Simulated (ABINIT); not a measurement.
Entries from a set of simulations; values are calculated unless marked as measured. Some values are withheld and marked by numbers in brackets.

```xyz
5
Lattice="3.121 0.000 0.000 0.000 3.121 0.000 0.000 0.000 3.121" Properties=species:S:1:pos:R:3 pbc="T T T" subject="LiBeH3 (Pm-3m): Raman and infrared activity" method="DFT LDA, scalar-relativistic, plane waves, PseudoDojo norm-conserving pseudopotentials" program="ABINIT 10.8.3" settings_of_one_run="cutoff 38 Ha, 8×8×8 k-mesh, nonlocal form Legendre, fixed occupations, q point (0, 0, 0), field response on, Raman on, tolvrs 1.00e-10" notes="The structure was built from a prototype and need not be the compound’s stable phase. The program’s warnings: input ival=0 not equal disk file ival=5
. The base run prints -0.49 GPa, mostly the error of a finite basis; the relaxation, with a smoothed and higher cutoff, had brought the cell to rest. These are harmonic frequencies at zero temperature: anharmonic shifts and linewidths and thermal expansion are left out." space_group_after_relaxation="Pm-3m" volume_per_atom="6.08 Å³" highest_optical_zone_centre_mode_no_lo_to_term="1448 cm⁻¹" lowest_optical_zone_centre_mode="119.1 cm⁻¹" highest_mode_moved_by_the_lo_to_term="[1]" mean_high_frequency_dielectric_constant="6.44" largest_born_charge_in_size_third_of_the_trace="2.14 e" mean_static_dielectric_constant="92.7" imaginary_optical_modes_at_the_zone_centre_no_q_mesh_in_this_session="none"
Li    0.000    0.000    0.000
Be    1.561    1.561    1.561
H     1.561    1.561    0.000
H     1.561    0.000    1.561
H     0.000    1.561    1.561
```

**Question.** What are the withheld values?

[1] highest mode moved by the LO-TO term (LiBeH3): 1676 cm⁻¹. Along the directions run, the highest mode that the macroscopic field moves lies at 1676 cm⁻¹.

Measured cost of this study's runs, whether or not they are used above (ABINIT, LDA, LiBeH3, 5 atoms), on shared hosts:

| run | k-mesh | cutoff | hardware | runs | wall time |
| --- | --- | --- | --- | --- | --- |
| single point | 6×6×6 | 38 Ha | 4 MPI ranks of Arm Neoverse V1 | 1 | 5.8 s |
| relax cell and atoms | 4×4×4 | 38 Ha | 4 MPI ranks of Arm Neoverse V1 | 1 | 26 s |
| relax cell and atoms | 6×6×6 | 38 Ha | 4 MPI ranks of Arm Neoverse V1 | 1 | 14 s |
| relax cell and atoms | 8×8×8 | 47 Ha | 4 MPI ranks of Arm Neoverse V1 | 1 | 14 s |
| single point | 8×8×8 | 38 Ha | 4 MPI ranks of Arm Neoverse V1 | 1 | 3.8 s |
| non-self-consistent bands | 8×8×8 | 38 Ha | 4 MPI ranks of Arm Neoverse V1 | 1 | 4.1 s |
| zone-centre linear response | 8×8×8 | 38 Ha | 4 MPI ranks of Arm Neoverse V1 | 1 | 2.8 min |
| zone-centre analysis | 8×8×8 | 38 Ha | 1 thread of Arm Neoverse V1 | 2 | 1.5 s each |

Each time is that of one step. Some steps read the files of earlier runs, which need not all be listed here.

[Host names and launcher messages were left out of these logs when they were recorded.]

[Logs are printed without paths, hosts, clocks, repeated set-up lines and the standing remarks that a program may print on its own settings, such as how far it seeks lower states.]

[Hosts, paths, dates, database ids (printed as entryN), source tags and the programs' standing remarks are cut or masked in the printed files.]
